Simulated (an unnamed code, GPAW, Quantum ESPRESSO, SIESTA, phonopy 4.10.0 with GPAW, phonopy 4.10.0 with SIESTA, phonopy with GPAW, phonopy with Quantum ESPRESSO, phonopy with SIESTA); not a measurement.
# Ba3Mo (Fm-3m): modes at Γ in several programs, part 2 of 2

Aim: the zone-centre modes of Ba3Mo (Fm-3m) from the forces on displaced atoms, in more than one program.

Quantum ESPRESSO 7.5; DFT LDA, scalar-relativistic, plane waves, JTH PAW pseudopotentials (first level; the others are named where they enter).

So far, highest optical zone-centre mode (no LO-TO term) (cm⁻¹): step 5 (force constants by phonopy, Quantum ESPRESSO LDA (own cell)) 88.

The structure was built from a prototype and need not be the compound's stable phase.

## Step 7: Forces on displaced atoms, GPAW LDA (own cell)

Level of this step: DFT LDA, scalar-relativistic, plane waves, GPAW PAW setups (GPAW).

forces.py reads:

```python
import os
import numpy as np
from ase.io import read, write
from gpaw import GPAW, PW, FermiDirac
from glob import glob
from ase.parallel import parprint, world

def calculator(label):
    return GPAW(mode=PW(600), xc='LDA', kpts={'size': (10, 10, 10), 'gamma': True}, occupations=FermiDirac(0.1),
                convergence={'forces': 1e-4, 'density': 1e-7}, maxiter=200, txt=label + '.txt')

forces = []
for name in sorted(glob('POSCAR-*')):
    atoms = read(name, format='vasp')
    atoms.calc = calculator(name.replace('POSCAR', 'disp'))
    forces.append(atoms.get_forces())
    parprint(name, 'energy', round(atoms.get_potential_energy(), 6), 'eV  largest force', round(float(abs(forces[-1]).max()), 5), 'eV/A', flush=True)
if world.rank == 0:
    np.save('forces.npy', np.array(forces))
```

POSCAR reads:

```
Mo Ba
 1.0000000000000000
    -4.0118357000000007    0.0000000000000000    4.0118357000000016
     0.0000000000000000    4.0118356999999989    4.0118357000000007
    -4.0118357000000007    4.0118356999999998    0.0000000000000000
 Mo  Ba 
   1   3
Direct
  0.0000000000000000  0.0000000000000000  0.0000000000000000
  0.5000000000000000  0.4999999999999999  0.5000000000000000
  0.7500000000000001  0.7499999999999999  0.7500000000000000
  0.2500000000000000  0.2499999999999999  0.2500000000000000
```

displace.py reads:

```python
import phonopy
from phonopy.interface.calculator import read_crystal_structure, write_supercells_with_displacements

cell, info = read_crystal_structure('POSCAR', interface_mode='vasp')
ph = phonopy.Phonopy(cell, supercell_matrix=[1, 1, 1], primitive_matrix='P')
ph.generate_displacements(distance=0.02)
write_supercells_with_displacements('vasp', ph.supercell, ph.supercells_with_displacements)
ph.save('phonopy_disp.yaml')
print(len(ph.supercells_with_displacements), 'displaced supercells of', len(ph.supercell), 'atoms')
```

Started as:

```
$ python displace.py
$ mpirun -n 4 gpaw python forces.py
```

Output:

```text
POSCAR-001 energy -15.241488 eV  largest force 0.0066 eV/A
POSCAR-002 energy -15.241061 eV  largest force 0.02982 eV/A
POSCAR-003 energy -15.241098 eV  largest force 0.02909 eV/A
```

Numbers from this step:

```yaml
net_force_left_over_by_displaced_cell: 0, 0, 0 eV/Å
```

The largest force components lie between 0.0066 and 0.030 eV/Å.

## Step 8: From forces to phonons, GPAW LDA (own cell)

phonons.py reads:

```python
import numpy as np
import phonopy

ph = phonopy.load('phonopy_disp.yaml', produce_fc=False, is_nac=False)
f = np.load('forces.npy')
ph.forces = f - f.mean(axis=1, keepdims=True)
ph.produce_force_constants()
ph.symmetrize_force_constants()
ph.run_qpoints([[0, 0, 0]])
print('THz', np.round(ph.qpoints.frequencies[0], 3))
ph.set_irreps([0, 0, 0], degeneracy_tolerance=0.05)
ph.show_irreps()
```

Started as:

```
$ python phonons.py
```

Output:

```text
THz [-0.    -0.     0.     0.405  0.405  0.405  2.114  2.114  2.114  2.621
  2.621  2.621]

-------------------------------
  Irreducible representations
-------------------------------
q-point: [0. 0. 0.]
Point group: m-3m
Point group at q-point: m-3m

Original rotation matrices:

     1         2         3         4         5         6
 --------  --------  --------  --------  --------  --------
  1  0  0  -1  0  0   1  1  1  -1 -1 -1   0  1  0   0 -1  0
  0  1  0   0 -1  0   0  0 -1   0  0  1   1  0  0  -1  0  0
  0  0  1   0  0 -1  -1  0  0   1  0  0  -1 -1 -1   1  1  1

     7         8         9        10        11        12
 --------  --------  --------  --------  --------  --------
  0  0 -1   0  0  1   0  0  1   0  0 -1  -1  0  0   1  0  0
  1  1  1  -1 -1 -1  -1 -1 -1   1  1  1   0 -1  0   0  1  0
  0 -1  0   0  1  0   1  0  0  -1  0  0   1  1  1  -1 -1 -1

    13        14        15        16        17        18
 --------  --------  --------  --------  --------  --------
 -1 -1 -1   1  1  1   0 -1  0   0  1  0   0  0  1   0  0 -1
  0  0  1   0  0 -1  -1  0  0   1  0  0   0  1  0   0 -1  0
  0  1  0   0 -1  0   0  0 -1   0  0  1  -1 -1 -1   1  1  1

    19        20        21        22        23        24
 --------  --------  --------  --------  --------  --------
 -1  0  0   1  0  0  -1 -1 -1   1  1  1   0 -1  0   0  1  0
  0  0 -1   0  0  1   1  0  0  -1  0  0   1  1  1  -1 -1 -1
  0 -1  0   0  1  0   0  0  1   0  0 -1  -1  0  0   1  0  0

    25        26        27        28        29        30
 --------  --------  --------  --------  --------  --------
  1  0  0  -1  0  0   1  1  1  -1 -1 -1   0  1  0   0 -1  0
 -1 -1 -1   1  1  1   0 -1  0   0  1  0   0  0  1   0  0 -1
  0  1  0   0 -1  0   0  0 -1   0  0  1   1  0  0  -1  0  0

    31        32        33        34        35        36
 --------  --------  --------  --------  --------  --------
  0  0 -1   0  0  1  -1 -1 -1   1  1  1   0 -1  0   0  1  0
[...]
37        38        39        40        41        42
 --------  --------  --------  --------  --------  --------
[...]
43        44        45        46        47        48
 --------  --------  --------  --------  --------  --------
[...]
Transformation matrix:

-0.500  0.000 -0.500
 0.000  0.500  0.500
 0.500  0.500  0.000

Rotation matrices after transformation matrix:

     E         i        C4        S4       C4^2       sgh
 --------  --------  --------  --------  --------  --------
[...]
C4        S4       C4^2       sgh       C2        sgd
 --------  --------  --------  --------  --------  --------
[...]
C4^2       sgh       C2        sgd       C3        S6
 --------  --------  --------  --------  --------  --------
[...]
C2        sgd       C3        S6        C4        S4
 --------  --------  --------  --------  --------  --------
[...]
C3        S6        C2        sgd       C3        S6
 --------  --------  --------  --------  --------  --------
[...]
C4        S4        C3        S6        C4        S4
 --------  --------  --------  --------  --------  --------
[...]
0  1  0   0 -1  0   0  0  1   0  0 -1   0  0  1   0  0 -1
  1  0  0  -1  0  0   1  0  0  -1  0  0   0 -1  0   0  1  0

    C3        S6        C2        sgd       C3        S6
 --------  --------  --------  --------  --------  --------
  0 -1  0   0  1  0  -1  0  0   1  0  0   0 -1  0   0  1  0
  0  0  1   0  0 -1   0  0  1   0  0 -1   0  0 -1   0  0  1
 -1  0  0   1  0  0   0  1  0   0 -1  0   1  0  0  -1  0  0

    C2        sgd       C3        S6        C4        S4
 --------  --------  --------  --------  --------  --------
 -1  0  0   1  0  0   0  1  0   0 -1  0   1  0  0  -1  0  0
  0  0 -1   0  0  1   0  0 -1   0  0  1   0  0 -1   0  0  1
  0 -1  0   0  1  0  -1  0  0   1  0  0   0  1  0   0 -1  0

Character table:

  1 (  -0.000): T1u
    ( 3,   0.0) ( 3, 180.0) ( 1,   0.0) ( 1, 180.0) ( 1, 180.0) ( 1,   0.0)
    ( 1,   0.0) ( 1, 180.0) ( 1, 180.0) ( 1,   0.0) ( 1, 180.0) ( 1,   0.0)
    ( 1, 180.0) ( 1,   0.0) ( 1, 180.0) ( 1,   0.0) ( 0,   0.0) ( 0,   0.0)
    ( 1, 180.0) ( 1,   0.0) ( 0,   0.0) ( 0,   0.0) ( 1,   0.0) ( 1, 180.0)
    ( 0,   0.0) ( 0,   0.0) ( 1, 180.0) ( 1,   0.0) ( 0,   0.0) ( 0,   0.0)
    ( 1,   0.0) ( 1, 180.0) ( 0,   0.0) ( 0,   0.0) ( 1,   0.0) ( 1, 180.0)
    ( 0,   0.0) ( 0,   0.0) ( 1, 180.0) ( 1,   0.0) ( 0,   0.0) ( 0,   0.0)
    ( 1, 180.0) ( 1,   0.0) ( 0,   0.0) ( 0,   0.0) ( 1,   0.0) ( 1, 180.0)

  4 (   0.405): T1u
    ( 3,   0.0) ( 3, 180.0) ( 1,   0.0) ( 1, 180.0) ( 1, 180.0) ( 1,   0.0)
    ( 1,   0.0) ( 1, 180.0) ( 1, 180.0) ( 1,   0.0) ( 1, 180.0) ( 1,   0.0)
    ( 1, 180.0) ( 1,   0.0) ( 1, 180.0) ( 1,   0.0) ( 0,   0.0) ( 0,   0.0)
    ( 1, 180.0) ( 1,   0.0) ( 0,   0.0) ( 0,   0.0) ( 1,   0.0) ( 1, 180.0)
    ( 0,   0.0) ( 0,   0.0) ( 1, 180.0) ( 1,   0.0) ( 0,   0.0) ( 0,   0.0)
    ( 1,   0.0) ( 1, 180.0) ( 0,   0.0) ( 0,   0.0) ( 1,   0.0) ( 1, 180.0)
    ( 0,   0.0) ( 0,   0.0) ( 1, 180.0) ( 1,   0.0) ( 0,   0.0) ( 0,   0.0)
    ( 1, 180.0) ( 1,   0.0) ( 0,   0.0) ( 0,   0.0) ( 1,   0.0) ( 1, 180.0)

  7 (   2.114): T2g
[...]
10 (   2.621): T1u
    ( 3,   0.0) ( 3, 180.0) ( 1,   0.0) ( 1, 180.0) ( 1, 180.0) ( 1,   0.0)
    ( 1,   0.0) ( 1, 180.0) ( 1, 180.0) ( 1,   0.0) ( 1, 180.0) ( 1,   0.0)
    ( 1, 180.0) ( 1,   0.0) ( 1, 180.0) ( 1,   0.0) ( 0,   0.0) ( 0,   0.0)
    ( 1, 180.0) ( 1,   0.0) ( 0,   0.0) ( 0,   0.0) ( 1,   0.0) ( 1, 180.0)
    ( 0,   0.0) ( 0,   0.0) ( 1, 180.0) ( 1,   0.0) ( 0,   0.0) ( 0,   0.0)
    ( 1,   0.0) ( 1, 180.0) ( 0,   0.0) ( 0,   0.0) ( 1,   0.0) ( 1, 180.0)
    ( 0,   0.0) ( 0,   0.0) ( 1, 180.0) ( 1,   0.0) ( 0,   0.0) ( 0,   0.0)
    ( 1, 180.0) ( 1,   0.0) ( 0,   0.0) ( 0,   0.0) ( 1,   0.0) ( 1, 180.0)
```

Worked out from the results:

- highest optical zone-centre mode (no LO-TO term): 87.42 cm⁻¹
- lowest optical zone-centre mode: 13.51 cm⁻¹

No LO-TO term; unit eigenvectors of the mass-weighted matrix. The modes at Γ (shares of kinetic energy by element, %):

| mode | frequency (cm⁻¹) | symmetry | Mo % | Ba % |
| --- | --- | --- | --- | --- |
| 1 | 0.0 | T1u | 19 | 81 |
| 2 | 0.0 | T1u | 19 | 81 |
| 3 | 0.0 | T1u | 19 | 81 |
| 4 | 13.5 | T1u | 77 | 23 |
| 5 | 13.5 | T1u | 77 | 23 |
| 6 | 13.5 | T1u | 77 | 23 |
| 7 | 70.5 | T2g | 0 | 100 |
| 8 | 70.5 | T2g | 0 | 100 |
| 9 | 70.5 | T2g | 0 | 100 |
| 10 | 87.4 | T1u | 4 | 96 |
| 11 | 87.4 | T1u | 4 | 96 |
| 12 | 87.4 | T1u | 4 | 96 |

The highest optical mode goes from 88.0 cm⁻¹ in the first level to 87.4 cm⁻¹, in a cell 0.3 % smaller.

## Step 9: The two compared: Quantum ESPRESSO LDA JTH PAW 40 (own cell) and GPAW LDA 600 (own cell)

Modes are matched by rank at each shared wavevector, so modes of unlike symmetry can be paired where their order differs.

Numbers from this step:

```
root-mean-square difference : 1.42 cm⁻¹
largest difference          : 2.38 cm⁻¹
```

Mode numbers are those of the first run; the acoustic modes at Γ are left out. Frequencies side by side, by row:

```csv
q (reciprocal lattice),mode,Quantum ESPRESSO LDA JTH PAW 40 (own cell) (cm⁻¹),GPAW LDA 600 (own cell) (cm⁻¹)
0 0 0,4,15.89,13.51
0 0 0,5,15.89,13.51
0 0 0,6,15.89,13.51
0 0 0,7,70.79,70.51
0 0 0,8,70.79,70.51
0 0 0,9,70.79,70.51
0 0 0,10,88,87.42
0 0 0,11,88,87.42
0 0 0,12,88,87.42
```

The largest difference on the solved modes is 2.4 cm⁻¹, 2.7 % of the first level's highest frequency.

## Step 10: Displaced cells, SIESTA PBEsol TZP

Strictly confined atomic orbitals (TZP) keep the basis small; forces then carry an error of the basis and a ripple from the real-space grid.

This step: DFT PBEsol, numerical atomic orbitals (TZP), PseudoDojo norm-conserving pseudopotentials converted to PSML (SIESTA 5.4.2).

forces.py reads:

```python
import os
import numpy as np
from ase.io import read, write
from ase.units import Rydberg
from ase.calculators.siesta import Siesta
from ase.calculators.siesta.parameters import Species
from glob import glob

def calculator(label):
    return Siesta(label='siesta', directory=label, command='mpirun -n 4 siesta < PREFIX.fdf > PREFIX.out', xc='PBEsol', basis_set='TZP',
                  energy_shift=0.02 * Rydberg, mesh_cutoff=800 * Rydberg, spin='non-polarized', pseudo_path=os.path.abspath('pseudo'), symlink_pseudos=True,
                  species=[Species(symbol=e, basis_set='TZP', pseudopotential=e + '.psml') for e in ['Mo', 'Ba']],
                  fdf_arguments={'kgrid.MonkhorstPack': ['10 0 0 0.0', '0 10 0 0.0', '0 0 10 0.0'], 'SCF.DM.Tolerance': 1e-6, 'MaxSCFIterations': 200, 'SCF.MustConverge': True,
                                 'ElectronicTemperature': '0.1 eV', 'SCF.Mixer.Weight': 0.2, 'SCF.Mixer.History': 8, 'Diag.ParallelOverK': True,
                                 'Grid.CellSampling': ['0.5 0.5 0.0', '0.5 0.0 0.5', '0.0 0.5 0.5']})

forces = []
for name in sorted(glob('POSCAR-*')):
    atoms = read(name, format='vasp')
    atoms.calc = calculator(name.replace('POSCAR', 'disp'))
    forces.append(atoms.get_forces())
    print(name, 'energy', round(atoms.get_potential_energy(), 6), 'eV  largest force', round(float(abs(forces[-1]).max()), 5), 'eV/A', flush=True)
np.save('forces.npy', np.array(forces))
```

POSCAR reads:

```
Mo Ba
 1.0000000000000000
    -4.0164853999999988    0.0000000000000000    4.0164853999999988
     0.0000000000000000    4.0164853999999988    4.0164853999999997
    -4.0164853999999988    4.0164853999999979    0.0000000000000000
 Mo  Ba 
   1   3
Direct
 -0.0000000000000000  0.0000000000000000  0.0000000000000000
  0.4999999999999999  0.5000000000000000  0.5000000000000001
  0.7500000000000001  0.7499999999999999  0.7499999999999999
  0.2499999999999999  0.2500000000000000  0.2500000000000001
```

displace.py is that of step 7.

Started as:

```
$ python displace.py
$ python forces.py
```

Output:

```text
POSCAR-001 energy -4185.878873 eV  largest force 0.07454 eV/A
POSCAR-002 energy -4185.878507 eV  largest force 0.10016 eV/A
POSCAR-003 energy -4185.877953 eV  largest force 0.14323 eV/A
```

Worked out from the results:

- net force left over, by displaced cell: 9.50e-4, 7.00e-5, 8.80e-4 eV/Å

The largest force components lie between 0.075 and 0.14 eV/Å.

## Step 11: From forces to phonons, SIESTA PBEsol TZP

phonons.py is that of step 8.

Started as:

```
$ python phonons.py
```

Output:

```text
THz [-0.     0.     0.     3.489  3.489  3.489  4.914  4.914  4.914  5.075
  5.075  5.075]

-------------------------------
  Irreducible representations
-------------------------------
q-point: [0. 0. 0.]
Point group: m-3m
Point group at q-point: m-3m

Original rotation matrices:

     1         2         3         4         5         6
 --------  --------  --------  --------  --------  --------
  1  0  0  -1  0  0   1  1  1  -1 -1 -1   0  1  0   0 -1  0
  0  1  0   0 -1  0   0  0 -1   0  0  1   1  0  0  -1  0  0
  0  0  1   0  0 -1  -1  0  0   1  0  0  -1 -1 -1   1  1  1

     7         8         9        10        11        12
 --------  --------  --------  --------  --------  --------
[...]
13        14        15        16        17        18
 --------  --------  --------  --------  --------  --------
[...]
37        38        39        40        41        42
[...]
43        44        45        46        47        48
[...]
Transformation matrix:

-0.500  0.000 -0.500
 0.000  0.500  0.500
 0.500  0.500  0.000
[...]
C4^2       sgh       C2        sgd       C3        S6
[...]
C2        sgd       C3        S6        C4        S4
[...]
C3        S6        C2        sgd       C3        S6
[...]
C4        S4        C3        S6        C4        S4
[...]
C3        S6        C2        sgd       C3        S6
 --------  --------  --------  --------  --------  --------
[...]
C2        sgd       C3        S6        C4        S4
 --------  --------  --------  --------  --------  --------
[...]
0  0 -1   0  0  1   0  0 -1   0  0  1   0  0 -1   0  0  1
  0 -1  0   0  1  0  -1  0  0   1  0  0   0  1  0   0 -1  0

Character table:

  1 (  -0.000): T1u
    ( 3,   0.0) ( 3, 180.0) ( 1,   0.0) ( 1, 180.0) ( 1, 180.0) ( 1,   0.0)
    ( 1,   0.0) ( 1, 180.0) ( 1, 180.0) ( 1,   0.0) ( 1, 180.0) ( 1,   0.0)
    ( 1, 180.0) ( 1,   0.0) ( 1, 180.0) ( 1,   0.0) ( 0,   0.0) ( 0,   0.0)
[...]
4 (   3.489): T1u
[...]
7 (   4.914): T2g
[...]
10 (   5.075): T1u
[...]
( 0,   0.0) ( 0,   0.0) ( 1, 180.0) ( 1,   0.0) ( 0,   0.0) ( 0,   0.0)
    ( 1, 180.0) ( 1,   0.0) ( 0,   0.0) ( 0,   0.0) ( 1,   0.0) ( 1, 180.0)
```

Numbers from this step:

```
highest optical zone-centre mode (no LO-TO term) : 169.3 cm⁻¹
lowest optical zone-centre mode                  : 116.4 cm⁻¹
```

No LO-TO term; unit eigenvectors of the mass-weighted matrix. The modes at Γ (shares of kinetic energy by element, %):

```
mode  frequency (cm⁻¹)  symmetry  Mo %  Ba %
   1               0.0       T1u    19    81
   2               0.0       T1u    19    81
   3               0.0       T1u    19    81
   4             116.4       T1u    54    46
   5             116.4       T1u    54    46
   6             116.4       T1u    54    46
   7             163.9       T2g     0   100
   8             163.9       T2g     0   100
   9             163.9       T2g     0   100
  10             169.3       T1u    27    73
  11             169.3       T1u    27    73
  12             169.3       T1u    27    73
```

Displacements in mode 4 (116.4 cm⁻¹), the largest set to 1:
```
Mo1  1.00  0.05 -0.61
Ba2 -0.77 -0.04  0.47
Ba3  0.03  0.00 -0.02
Ba4  0.03  0.00 -0.02
```

Displacements in mode 12 (169.3 cm⁻¹), the largest set to 1:
```
Mo1  1.00 -0.11  0.12
Ba2  0.85 -0.10  0.10
Ba3 -0.77  0.09 -0.09
Ba4 -0.77  0.09 -0.09
```

The highest optical mode goes from 88 cm⁻¹ in the first level to 169 cm⁻¹ in the same cell, which was relaxed with LDA and not with PBEsol.

## Step 12: The two compared: Quantum ESPRESSO LDA JTH PAW 40 (own cell) and SIESTA PBEsol TZP

Worked out from the results:

| Property | Result |
| --- | --- |
| root-mean-square difference | 91.98 cm⁻¹ |
| largest difference | 100.5 cm⁻¹ |

Optical modes, paired by symmetry label. Frequencies side by side, by row:

| q (reciprocal lattice) | mode | Quantum ESPRESSO LDA JTH PAW 40 (own cell) (cm⁻¹) | SIESTA PBEsol TZP (cm⁻¹) |
| --- | --- | --- | --- |
| 0 0 0 | 4 | 15.89 | 116.4 |
| 0 0 0 | 5 | 15.89 | 116.4 |
| 0 0 0 | 6 | 15.89 | 116.4 |
| 0 0 0 | 7 | 70.79 | 163.9 |
| 0 0 0 | 8 | 70.79 | 163.9 |
| 0 0 0 | 9 | 70.79 | 163.9 |
| 0 0 0 | 10 | 88 | 169.3 |
| 0 0 0 | 11 | 88 | 169.3 |
| 0 0 0 | 12 | 88 | 169.3 |

The largest difference on the solved modes is 100.5 cm⁻¹, 114 % of the first level's highest frequency, on a mode that goes from 16 to 116 cm⁻¹.

## Step 13: Displaced cells, GPAW LDA dzp

Atomic orbitals (dzp) on a grid make a smaller and less complete basis than plane waves.

This step: DFT LDA, scalar-relativistic, numerical atomic orbitals (dzp), GPAW PAW setups (GPAW 26.7.0).

forces.py reads:

```python
import os
import numpy as np
from ase.io import read, write
from gpaw import GPAW, FermiDirac
from glob import glob
from ase.parallel import parprint, world

def calculator(label):
    return GPAW(mode='lcao', basis='dzp', h=0.14, xc='LDA', kpts={'size': (10, 10, 10), 'gamma': True},
                occupations=FermiDirac(0.1), convergence={'density': 1e-7}, maxiter=200, txt=label + '.txt')

forces = []
for name in sorted(glob('POSCAR-*')):
    atoms = read(name, format='vasp')
    atoms.calc = calculator(name.replace('POSCAR', 'disp'))
    forces.append(atoms.get_forces())
    parprint(name, 'energy', round(atoms.get_potential_energy(), 6), 'eV  largest force', round(float(abs(forces[-1]).max()), 5), 'eV/A', flush=True)
if world.rank == 0:
    np.save('forces.npy', np.array(forces))
```

POSCAR is that of step 10.

displace.py is that of step 10.

Started as:

```
$ python displace.py
$ mpirun -n 4 gpaw python forces.py
```

Output:

```text

```

The run was cut off at its time limit.

The time allotted to this level ran out, so this level gives no phonons.

## Step 14: All levels side by side

Results are set side by side.

Optical modes at the zone centre, no LO-TO term. Levels:

| level | volume (Å³/atom) | highest (cm⁻¹) | median (cm⁻¹) | lowest optical (cm⁻¹) | imaginary modes |
| --- | --- | --- | --- | --- | --- |
| Quantum ESPRESSO LDA JTH PAW 40 (own cell) | 32.4 | 88 | 70.8 | 15.9 | 0 |
| GPAW LDA 600 (own cell) | 32.28 | 87.4 | 70.5 | 13.5 | 0 |
| SIESTA PBEsol TZP | 32.4 | 169.3 | 163.9 | 116.4 | 0 |

The highest mode spans 87.4 to 169.3 cm⁻¹ over the rows.

## Step 15: Results

```json
{"space group after relaxation": "Fm-3m", "highest and lowest optical mode, Quantum ESPRESSO LDA JTH PAW 40 (own cell)": "88 and 16 cm⁻¹", "highest and lowest optical mode, GPAW LDA 600 (own cell)": "87 and 14 cm⁻¹", "highest and lowest optical mode, SIESTA PBEsol TZP": "169 and 116 cm⁻¹", "highest optical zone-centre mode (no LO-TO term) (first level)": "88 cm⁻¹"}
```

In words: With Quantum ESPRESSO LDA the optical modes of Ba3Mo at the zone centre run from 16 to 88 cm⁻¹, so it is stable at Γ. In the first level's cell, SIESTA PBEsol TZP misses Quantum ESPRESSO LDA JTH PAW 40 by 105 % of its highest frequency (root mean square). Each in its own relaxed cell, GPAW LDA 600 misses Quantum ESPRESSO LDA JTH PAW 40 by 1.6 % of its highest frequency (root mean square). GPAW LDA 600 (own cell) and SIESTA PBEsol TZP stand 106 % apart by the same measure. The levels ran on unlike k meshes (10×10×10 and 8×8×8), which enters the differences in a metal. Where modes are paired by rank, a crossing of modes can hide larger changes than these shares show. No phonons were obtained from GPAW LDA dzp. No row of the table has an imaginary mode at the zone centre; other wavevectors were not solved. These are harmonic frequencies at zero temperature: anharmonic shifts and linewidths and thermal expansion are left out. Spin-orbit coupling is left out, which can matter for the heavy elements here. In a metal the frequencies hang on the k mesh and the smearing, most of all near Kohn anomalies. The unnamed code's run uses PAW files made for PBE under another functional. The structure is a hypothetical one, built on a prototype. The electrons are smeared by 0.1 eV in the forces, which acts like an electron temperature; in a metal or semimetal, modes can move by several per cent with it and with the k mesh.

[Host names and launcher messages were left out of these logs when they were recorded.]

[Logs are printed without paths, hosts, clocks, repeated set-up lines and the standing remarks that a program may print on its own settings, such as how far it seeks lower states.]

[Hosts, paths, dates, database ids (printed as entryN), source tags and the programs' standing remarks are cut or masked in the printed files.]
